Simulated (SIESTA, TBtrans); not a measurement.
# Transport through 3 layers of MgO(001) between Fe (100) leads (relaxed at zero bias, lead layers held)

A study of how the conductance of 3 layers of MgO(001) between Fe (100) leads (relaxed at zero bias, lead layers held) changes with the level of theory. The current runs along the third cell vector; the first and last atoms are layers of the leads.

Program: SIESTA 5.4.2 and TBtrans 5.4.2. Level of theory: PBE, numerical atomic orbitals (DZP), PseudoDojo norm-conserving files converted to PSML; other levels are named step by step, in the first sound run; inputs show where later runs differ. Results are calculated unless marked as measured.

## (1) Starting point

The cell holds 23 atoms: 17 Fe, 3 O and 3 Mg. Cell: a = 2.866 Å, b = 2.866 Å, c = 31.568 Å, α = 90.0°, β = 90.0°, γ = 90.0°. Regions: left electrode layer, 6 atoms (6 Fe); scattering region, 11 atoms (5 Fe, 3 O and 3 Mg); right electrode layer, 6 atoms (6 Fe). The structure's axis is c.

## (2) Relaxing the channel

Contact distances set the coupling to the leads, so they are relaxed before any transport step; the lead layers are held so that they stay copies of the electrode cell.

RELAX.fdf reads:

```
SystemLabel RELAX
NumberOfAtoms 23
NumberOfSpecies 3
%block ChemicalSpeciesLabel
  1 26 Fe
  2 8 O
  3 12 Mg
%endblock ChemicalSpeciesLabel
LatticeConstant 1.0 Ang
%block LatticeVectors
  2.866000 0.000000 0.000000
  0.000000 2.866000 0.000000
  0.000000 0.000000 31.568000
%endblock LatticeVectors
AtomicCoordinatesFormat Ang
%block AtomicCoordinatesAndAtomicSpecies
  0.000000 0.000000 0.716500 1
  1.433000 1.433000 2.149500 1
  0.000000 0.000000 3.582500 1
  1.433000 1.433000 5.015500 1
  0.000000 0.000000 6.448500 1
  1.433000 1.433000 7.881500 1
  0.000000 0.000000 9.314500 1
  1.433000 1.433000 10.747500 1
  1.433000 1.433000 12.897500 2
  0.000000 0.000000 12.897500 3
  0.000000 0.000000 15.067500 2
  1.433000 1.433000 15.067500 3
  1.433000 1.433000 17.237500 2
  0.000000 0.000000 17.237500 3
  1.433000 1.433000 19.387500 1
  0.000000 0.000000 20.820500 1
  1.433000 1.433000 22.253500 1
  0.000000 0.000000 23.686500 1
  1.433000 1.433000 25.119500 1
  0.000000 0.000000 26.552500 1
  1.433000 1.433000 27.985500 1
  0.000000 0.000000 29.418500 1
  1.433000 1.433000 30.851500 1
%endblock AtomicCoordinatesAndAtomicSpecies
%block DM.InitSpin
  1 2.60
  2 2.60
  3 2.60
  4 2.60
  5 2.60
  6 2.60
  7 2.60
  8 2.60
  15 2.60
  16 2.60
  17 2.60
  18 2.60
  19 2.60
  20 2.60
  21 2.60
  22 2.60
  23 2.60
%endblock DM.InitSpin
XC.Functional GGA
XC.Authors PBE
PAO.BasisSize DZP
PAO.EnergyShift 0.01 Ry
PAO.SplitNorm 0.15
Mesh.Cutoff 200 Ry
ElectronicTemperature 1200 K
Spin polarized
MaxSCFIterations 100
SCF.MustConverge false
SCF.DM.Tolerance 0.001
SCF.H.Tolerance 0.01 eV
SCF.Mixer.Method Pulay
SCF.Mixer.Weight 0.1
SCF.Mixer.History 8
WriteMullikenPop 1
%block kgrid.MonkhorstPack
  4 0 0 0.0
  0 4 0 0.0
  0 0 1 0.0
%endblock kgrid.MonkhorstPack
Diag.ParallelOverK true
MD.TypeOfRun Broyden
MD.Steps 14
MD.MaxForceTol 0.1 eV/Ang
MD.MaxDispl 0.15 Ang
Geometry.Must.Converge false
WriteForces true
WriteMDXmol true
%block Geometry.Constraints
  atom [1 -- 6]
  atom [18 -- 23]
%endblock Geometry.Constraints
```

On the command line:

```sh
$ OMP_NUM_THREADS=1 mpirun -n 4 siesta RELAX.fdf > relax.out
```

Log:

```text
[set-up: chosen lines alone; mixer, timer, moment and ruler lines and repeats of a warning are left out throughout]
                           *  WELCOME TO SIESTA  *
reinit: Reading from file RELAX.fdf
reinit: System Label: RELAX
Semicore shell(s) with  8 electrons included in the valence for Fe
Semicore shell(s) with  8 electrons included in the valence for Mg
%block PAO.Basis                 # Define Basis set
# WARNING: This information might be incomplete!
Fe                    5                    # Species label, number of l-shells
 n=3   0   1                         # n, l, Nzeta
   2.379
   1.000
 n=4   0   2                         # n, l, Nzeta
   6.575      4.796
   1.000      1.000
 n=3   1   1                         # n, l, Nzeta
   2.635
   1.000
 n=4   1   1                         # n, l, Nzeta
   6.575
   1.000
 n=3   2   2                         # n, l, Nzeta
   4.098      2.575
   1.000      1.000
O                     2                    # Species label, number of l-shells
 n=2   0   2                         # n, l, Nzeta
   3.532      2.299
   1.000      1.000
 n=2   1   2 P   1                   # n, l, Nzeta, Polarization, NzetaPol
   4.300      2.782
   1.000      1.000
Mg                    4                    # Species label, number of l-shells
 n=2   0   1                         # n, l, Nzeta
   2.332
   1.000
 n=3   0   2                         # n, l, Nzeta
   7.124      5.248
   1.000      1.000
 n=2   1   1                         # n, l, Nzeta
   2.593
   1.000
 n=3   1   1                         # n, l, Nzeta
   7.124
   1.000
%endblock PAO.Basis
siesta: System type = bulk
initatomlists: Number of atoms, orbitals, and projectors:     23   389   369
redata: Spin configuration                          = collinear
redata: Mesh Cutoff                                 =   200.0000 Ry
redata: Max. number of SCF Iter                     =      100
Total number of electrons:   320.000000
siesta: k-grid: Number of k-points = 11
  [ 1 -- 6 ]
  [ 18 -- 23 ]
                        Begin Broyden opt. move =      0
Attempting to read DM from file... Failed...
InitMesh: MESH = 30 x 30 x 270 = 243000
InitMesh: Mesh cutoff (required, used) =   200.000   202.179 Ry
[...]
iscf     Eharris(eV)        E_KS(eV)     FreeEng(eV)     dDmax    Ef(eV) dHmax(eV)
   scf:    1   -63905.685802   -64099.462133   -64100.225451  0.554837 -2.171744 28.775084
   scf:    2   -56699.661418   -61701.210691   -61702.133166  0.604359 -2.555848462.969479
   scf:    3   -64893.880885   -63837.066918   -63837.769237  0.334969 -2.985886146.783922
   scf:    4   -63844.243952   -63841.509335   -63842.222680  0.026873 -3.007169152.815015
   scf:    5   -63382.049896   -64015.936791   -64016.591276  0.502033 -3.942047103.705001
   scf:    6   -64019.932150   -64028.840887   -64029.498385  0.029816 -3.958463 88.305141
   scf:    7   -64197.615107   -64142.980076   -64143.731619  0.160269 -4.095706 32.958095
   scf:    8   -64089.936058   -64147.310239   -64148.051978  0.218886 -4.263102 36.757239
   scf:    9   -64099.197156   -64134.254083   -64134.980911  0.133636 -4.355632 39.514592
   scf:   10   -64172.098336   -64163.542650   -64164.265957  0.120525 -4.328330  6.421734
   scf:   11   -64148.555577   -64160.420604   -64161.124118  0.075856 -4.233397 17.825381
   scf:   12   -64164.790450   -64164.330563   -64165.046390  0.070840 -4.239319  6.748475
[... 224 or more further cycles, with the geometry moves between them ...]
   scf:   26   -64165.353088   -64165.353080   -64166.025854  0.000078 -4.307275  0.014423
   scf:   27   -64165.353072   -64165.353086   -64166.025846  0.000120 -4.307288  0.018774
   scf:   28   -64165.353074   -64165.353094   -64166.025848  0.000162 -4.307313  0.021126
   scf:   29   -64165.353102   -64165.353103   -64166.025857  0.000042 -4.307322  0.016883
   scf:   30   -64165.353110   -64165.353107   -64166.025858  0.000073 -4.307330  0.011723
   scf:   31   -64165.353101   -64165.353107   -64166.025854  0.000060 -4.307327  0.014284
   scf:   32   -64165.353072   -64165.353092   -64166.025858  0.000054 -4.307348  0.013035
   scf:   33   -64165.353141   -64165.353117   -64166.025859  0.000095 -4.307380  0.015552
   scf:   34   -64165.353140   -64165.353131   -64166.025856  0.000068 -4.307366  0.013248
   scf:   35   -64165.353100   -64165.353118   -64166.025860  0.000110 -4.307407  0.013376
   scf:   36   -64165.353175   -64165.353149   -64166.025863  0.000411 -4.307623  0.010560
   scf:   37   -64165.353126   -64165.353140   -64166.025865  0.000108 -4.307559  0.006566
SCF Convergence by DM+H criterion
max |DM_out - DM_in|         :     0.0001080549
max |H_out - H_in|      (eV) :     0.0065663917
SCF cycle converged after 37 iterations
[...]
siesta: E_KS(eV) =           -64165.3531
[...]
Max    0.099308    constrained
[...]
outcoor: Relaxed atomic coordinates (Ang):
[...]
siesta: Final energy (eV):
siesta:  Band Struct. =  -11475.116936
siesta:       Kinetic =   30373.056755
siesta:       Hartree =   33989.665787
siesta:         Edftu =       0.000000
siesta:       Eso     =       0.000000
siesta:    Ext. field =       0.000000
siesta:         Exch. =   -8726.200553
siesta:         Corr. =    -502.132634
siesta:     Bulk bias =       0.000000
siesta:   Exch.-corr. =   -9228.333187
siesta:  Ion-electron = -100329.362734
siesta:       Ion-ion =  -18970.379760
siesta:       Ekinion =       0.000000
siesta: D3 dispersion =       0.000000
siesta:         Total =  -64165.353140
siesta:         Fermi =      -4.307559
siesta: Atomic forces (eV/Ang):
siesta:      1    0.000000    0.000000   -0.016623
siesta:      2   -0.000000   -0.000000    0.017280
siesta:      3    0.000000    0.000000   -0.009845
siesta:      4    0.000000    0.000000    0.036838
siesta:      5    0.000000    0.000000   -0.192905
siesta:      6   -0.000002   -0.000001   -0.259835
siesta:      7    0.000000    0.000003    0.069036
siesta:      8    0.000003   -0.000001   -0.062685
siesta:      9    0.000001    0.000000    0.012253
siesta:     10    0.000002    0.000002    0.020819
siesta:     11   -0.000003   -0.000001    0.012048
siesta:     12   -0.000005   -0.000006    0.005207
siesta:     13    0.000001   -0.000001    0.048930
siesta:     14   -0.000001   -0.000000   -0.051747
siesta:     15    0.000002   -0.000001   -0.015492
siesta:     16   -0.000001   -0.000001    0.099308
siesta:     17   -0.000000    0.000001    0.065834
siesta:     18   -0.000000    0.000000    0.326262
siesta:     19    0.000000    0.000000   -0.021321
siesta:     20    0.000000   -0.000000   -0.016365
siesta:     21    0.000000   -0.000000   -0.017886
siesta:     22    0.000000   -0.000000    0.018664
siesta:     23    0.000000    0.000000   -0.000367
siesta: ----------------------------------------
siesta:    Tot   -0.000003   -0.000007    0.067406
[...]
WARNING: BASIS_ENTHALPY and BASIS_HARRIS_ENTHALPY files are deprecated. They will be removed in future releases.
[...]
Mulliken Atomic Populations:
Atom #   charge [q] valence [e]      Sz [e]  Species
     1     0.000413   15.999587    2.313870  Fe
     2    -0.001000   16.001000    2.303290  Fe
     3    -0.000070   16.000070    2.312079  Fe
     4     0.000177   15.999823    2.293054  Fe
     5    -0.006113   16.006113    2.313819  Fe
     6     0.027528   15.972472    2.447168  Fe
     7    -0.099889   16.099889    2.419618  Fe
     8     0.143434   15.856566    2.974554  Fe
     9    -0.906694    6.906694    0.031900  O
    10     0.854262    9.145738   -0.061522  Mg
    11    -0.994172    6.994172    0.003054  O
    12     0.980162    9.019838    0.011105  Mg
    13    -0.907869    6.907869    0.031897  O
    14     0.848589    9.151411   -0.060768  Mg
    15     0.140216   15.859784    2.961806  Fe
    16    -0.099600   16.099600    2.412522  Fe
    17     0.029292   15.970708    2.441754  Fe
    18    -0.010916   16.010916    2.294273  Fe
    19     0.002521   15.997479    2.296012  Fe
    20     0.000367   15.999633    2.311012  Fe
    21    -0.000597   16.000597    2.305558  Fe
    22    -0.000026   16.000026    2.315631  Fe
    23    -0.000016   16.000016    2.302238  Fe
-------------------------------------------
 Total     0.000000               40.973924
[...]
Job completed
Job completed
```

Run time: 15 min. Hardware: 4 MPI ranks of Arm Neoverse V1, shared host; peak memory 1.1 GiB.

The steps of the relaxation:

```csv
step,energy less that of the first step (eV)
1,0.0000
2,-0.0675
3,-0.1161
4,-0.1175
5,-0.1111
6,-0.1396
7,-0.1507
8,-0.1540
9,-0.1511
10,-0.1509
11,-0.1480
```

The atoms that moved most (Å):

| atom | dx | dy | dz | length |
| --- | --- | --- | --- | --- |
| Fe15 | 0.000 | 0.000 | 0.115 | 0.115 |
| Fe8 | 0.000 | 0.000 | -0.092 | 0.092 |
| Mg14 | 0.000 | 0.000 | 0.072 | 0.072 |
| Mg10 | 0.000 | 0.000 | -0.042 | 0.042 |
| Fe17 | 0.000 | 0.000 | 0.017 | 0.017 |
| O13 | 0.000 | 0.000 | 0.015 | 0.015 |
| Fe16 | 0.000 | 0.000 | 0.015 | 0.015 |
| Mg12 | 0.000 | 0.000 | 0.013 | 0.013 |

The relaxed structure:

```xyz
23
Lattice="2.8660 0.0000 0.0000 0.0000 2.8660 0.0000 0.0000 0.0000 31.5680" Properties=species:S:1:pos:R:3 pbc="T T T"
Fe    0.0000    0.0000    0.7165
Fe    1.4330    1.4330    2.1495
Fe    0.0000    0.0000    3.5825
Fe    1.4330    1.4330    5.0155
Fe    0.0000    0.0000    6.4485
Fe    1.4330    1.4330    7.8815
Fe    0.0000    0.0000    9.3065
Fe    1.4330    1.4330   10.6556
O     1.4330    1.4330   12.8940
Mg    0.0000    0.0000   12.8556
O     0.0000    0.0000   15.0712
Mg    1.4330    1.4330   15.0804
O     1.4330    1.4330   17.2525
Mg    0.0000    0.0000   17.3097
Fe    1.4330    1.4330   19.5022
Fe    0.0000    0.0000   20.8351
Fe    1.4330    1.4330   22.2703
Fe    0.0000    0.0000   23.6865
Fe    1.4330    1.4330   25.1195
Fe    0.0000    0.0000   26.5525
Fe    1.4330    1.4330   27.9855
Fe    0.0000    0.0000   29.4185
Fe    1.4330    1.4330   30.8515
```

This step gave:

* free energy: -64166.0259 eV
* Fermi energy: -4.308 eV
* orbitals: 389
* largest force component on a free atom: 0.09931 eV/Å
* geometry steps: 12

Mulliken moment by atom:

| atom | Mulliken moment (μB) |
| --- | --- |
| Fe1 | 2.31 |
| Fe2 | 2.30 |
| Fe3 | 2.31 |
| Fe4 | 2.29 |
| Fe5 | 2.31 |
| Fe6 | 2.45 |
| Fe7 | 2.42 |
| Fe8 | 2.98 |
| O9 | 0.03 |
| Mg10 | -0.06 |
| O11 | 0.00 |
| Mg12 | 0.01 |
| O13 | 0.03 |
| Mg14 | -0.06 |
| Fe15 | 2.96 |
| Fe16 | 2.41 |
| Fe17 | 2.44 |
| Fe18 | 2.29 |
| Fe19 | 2.30 |
| Fe20 | 2.31 |
| Fe21 | 2.31 |
| Fe22 | 2.32 |
| Fe23 | 2.30 |

The path lists 11 of the run's 12 geometries; the energy of the last one is missing from the table. From the first geometry to the last the energy changes by -0.156 eV.

## (3) One principal layer of the lead

This step: PBE, numerical atomic orbitals (DZP), PseudoDojo norm-conserving files converted to PSML; periodic bulk run (SIESTA 5.4.2).

System of this step: principal layer of the lead. The cell holds 6 atoms: 6 Fe. Cell: a = 2.866 Å, b = 2.866 Å, c = 8.598 Å, α = 90.0°, β = 90.0°, γ = 90.0°. The structure's axis is c.

The half-infinite leads enter through self-energies, which come from the Hamiltonian of one bulk principal layer. This run also gives the lead's Fermi level, to which the junction is matched.

ELEC.fdf reads:

```
SystemLabel ELEC
NumberOfAtoms 6
NumberOfSpecies 3
%block ChemicalSpeciesLabel
  1 26 Fe
  2 8 O
  3 12 Mg
%endblock ChemicalSpeciesLabel
LatticeConstant 1.0 Ang
%block LatticeVectors
  2.866000 0.000000 0.000000
  0.000000 2.866000 0.000000
  0.000000 0.000000 8.598000
%endblock LatticeVectors
AtomicCoordinatesFormat Ang
%block AtomicCoordinatesAndAtomicSpecies
  0.000000 0.000000 0.716500 1
  1.433000 1.433000 2.149500 1
  0.000000 0.000000 3.582500 1
  1.433000 1.433000 5.015500 1
  0.000000 0.000000 6.448500 1
  1.433000 1.433000 7.881500 1
%endblock AtomicCoordinatesAndAtomicSpecies
%block DM.InitSpin
  1 2.60
  2 2.60
  3 2.60
  4 2.60
  5 2.60
  6 2.60
%endblock DM.InitSpin
XC.Functional GGA
XC.Authors PBE
PAO.BasisSize DZP
PAO.EnergyShift 0.01 Ry
PAO.SplitNorm 0.15
Mesh.Cutoff 300 Ry
ElectronicTemperature 300 K
Spin polarized
MaxSCFIterations 200
SCF.MustConverge true
SCF.DM.Tolerance 0.0001
SCF.H.Tolerance 0.001 eV
SCF.Mixer.Method Pulay
SCF.Mixer.Weight 0.05
SCF.Mixer.History 10
WriteMullikenPop 1
%block kgrid.MonkhorstPack
  10 0 0 0.0
  0 10 0 0.0
  0 0 12 0.0
%endblock kgrid.MonkhorstPack
Diag.ParallelOverK true
TS.HS.Save true
TS.DE.Save true
```

On the command line:

```sh
$ OMP_NUM_THREADS=1 mpirun -n 4 siesta ELEC.fdf > periodic.lead.out
```

Log:

```text
[set-up: chosen lines alone; mixer, timer, moment and ruler lines and repeats of a warning are left out throughout]
                           *  WELCOME TO SIESTA  *
reinit: Reading from file ELEC.fdf
reinit: System Label: ELEC
Semicore shell(s) with  8 electrons included in the valence for Fe
Semicore shell(s) with  8 electrons included in the valence for Mg
%block PAO.Basis                 # Define Basis set
# WARNING: This information might be incomplete!
Fe                    5                    # Species label, number of l-shells
 n=3   0   1                         # n, l, Nzeta
   2.379
   1.000
 n=4   0   2                         # n, l, Nzeta
   6.575      4.796
   1.000      1.000
 n=3   1   1                         # n, l, Nzeta
   2.635
   1.000
 n=4   1   1                         # n, l, Nzeta
   6.575
   1.000
 n=3   2   2                         # n, l, Nzeta
   4.098      2.575
   1.000      1.000
O                     2                    # Species label, number of l-shells
 n=2   0   2                         # n, l, Nzeta
   3.532      2.299
   1.000      1.000
 n=2   1   2 P   1                   # n, l, Nzeta, Polarization, NzetaPol
   4.300      2.782
   1.000      1.000
Mg                    4                    # Species label, number of l-shells
 n=2   0   1                         # n, l, Nzeta
   2.332
   1.000
 n=3   0   2                         # n, l, Nzeta
   7.124      5.248
   1.000      1.000
 n=2   1   1                         # n, l, Nzeta
   2.593
   1.000
 n=3   1   1                         # n, l, Nzeta
   7.124
   1.000
%endblock PAO.Basis
siesta: System type = bulk
initatomlists: Number of atoms, orbitals, and projectors:      6   114   108
redata: Spin configuration                          = collinear
redata: Mesh Cutoff                                 =   300.0000 Ry
redata: Max. number of SCF Iter                     =      200
Total number of electrons:    96.000000
siesta: k-grid: Number of k-points = 660
Attempting to read DM from file... Failed...
InitMesh: MESH = 30 x 30 x 90 = 81000
InitMesh: Mesh cutoff (required, used) =   300.000   302.825 Ry
[...]
iscf     Eharris(eV)        E_KS(eV)     FreeEng(eV)     dDmax    Ef(eV) dHmax(eV)
   scf:    1   -20384.439276   -20439.300187   -20439.312542  0.503140 -2.229971 11.610134
   scf:    2   -20448.750125   -20444.147119   -20444.159632  0.052121 -2.601901  9.963313
   scf:    3   -20460.301363   -20457.671010   -20457.684795  0.238227 -4.824219  0.801368
   scf:    4   -20457.509222   -20457.707218   -20457.721883  0.027337 -4.545935  0.883106
   scf:    5   -20457.963478   -20457.827709   -20457.842442  0.042380 -4.647630  0.318822
   scf:    6   -20457.861639   -20457.850299   -20457.864576  0.012414 -4.702150  0.055237
   scf:    7   -20457.850331   -20457.850341   -20457.864678  0.005754 -4.699679  0.095560
   scf:    8   -20457.852813   -20457.852244   -20457.866356  0.002879 -4.721017  0.009526
   scf:    9   -20457.852240   -20457.852243   -20457.866347  0.000133 -4.721020  0.012301
   scf:   10   -20457.852248   -20457.852246   -20457.866355  0.000069 -4.720257  0.008925
   scf:   11   -20457.852228   -20457.852238   -20457.866336  0.000127 -4.721293  0.014539
   scf:   12   -20457.852218   -20457.852240   -20457.866365  0.000355 -4.717831  0.001403
mix: Pulay -- inversion failed, > SVD [rank/size] 7 / 9
   scf:   13   -20457.852245   -20457.852243   -20457.866366  0.000043 -4.718296  0.000627
SCF Convergence by DM+H criterion
max |DM_out - DM_in|         :     0.0000426750
max |H_out - H_in|      (eV) :     0.0006269753
SCF cycle converged after 13 iterations
[...]
siesta: E_KS(eV) =           -20457.8522
[...]
Max    0.000000    constrained
[...]
siesta: Final energy (eV):
siesta:  Band Struct. =   -3488.496891
siesta:       Kinetic =    9406.327600
siesta:       Hartree =    5103.891426
siesta:         Edftu =       0.000000
siesta:       Eso     =       0.000000
siesta:    Ext. field =       0.000000
siesta:         Exch. =   -2746.006123
siesta:         Corr. =    -157.134957
siesta:     Bulk bias =       0.000000
siesta:   Exch.-corr. =   -2903.141080
siesta:  Ion-electron =  -20188.304039
siesta:       Ion-ion =  -11876.626150
siesta:       Ekinion =       0.000000
siesta: D3 dispersion =       0.000000
siesta:         Total =  -20457.852243
siesta:         Fermi =      -4.718296
[...]
WARNING: BASIS_ENTHALPY and BASIS_HARRIS_ENTHALPY files are deprecated. They will be removed in future releases.
[...]
Mulliken Atomic Populations:
Atom #   charge [q] valence [e]      Sz [e]  Species
     1     0.000000   16.000000    2.310382  Fe
     2     0.000000   16.000000    2.310382  Fe
     3     0.000000   16.000000    2.310382  Fe
     4    -0.000000   16.000000    2.310382  Fe
     5    -0.000000   16.000000    2.310382  Fe
     6    -0.000000   16.000000    2.310382  Fe
-------------------------------------------
 Total     0.000000               13.862290
[...]
Job completed
Job completed
```

Wall time 59 s (4 MPI ranks); peak memory 0.77 GiB.

This step gave:

```yaml
free_energy: -20457.8664 eV
fermi_energy: -4.718 eV
orbitals: 114
largest_coupling_past_the_next_principal_layer: 0 eV
```

Mulliken moment by atom:

| atom | Mulliken moment (μB) |
| --- | --- |
| Fe1 | 2.31 |
| Fe2 | 2.31 |
| Fe3 | 2.31 |
| Fe4 | 2.31 |
| Fe5 | 2.31 |
| Fe6 | 2.31 |

SIESTA lists orbital radii in bohr. The longest on the lead's atoms, 6.58 bohr, is 3.48 Å, so two such orbitals overlap up to 6.96 Å; the nearest atoms of layers two apart are 10.23 Å apart. The projectors of the pseudopotentials let the Hamiltonian reach a little farther than the overlap.

The open system couples each principal layer to its neighbours alone. The stored Hamiltonian has no element past the next layer.

(Continued in part 2 of 4.)

[Logs are printed without paths, hosts, clocks, repeated set-up lines and the standing remarks that a program may print on its own settings, such as how far it seeks lower states.]

[Hosts, paths, dates, database ids (printed as entryN), source tags and the programs' standing remarks are cut or masked in the printed files.]

[The hand estimate by Mott's formula is printed only where it lies within 25 % of the full integral.]
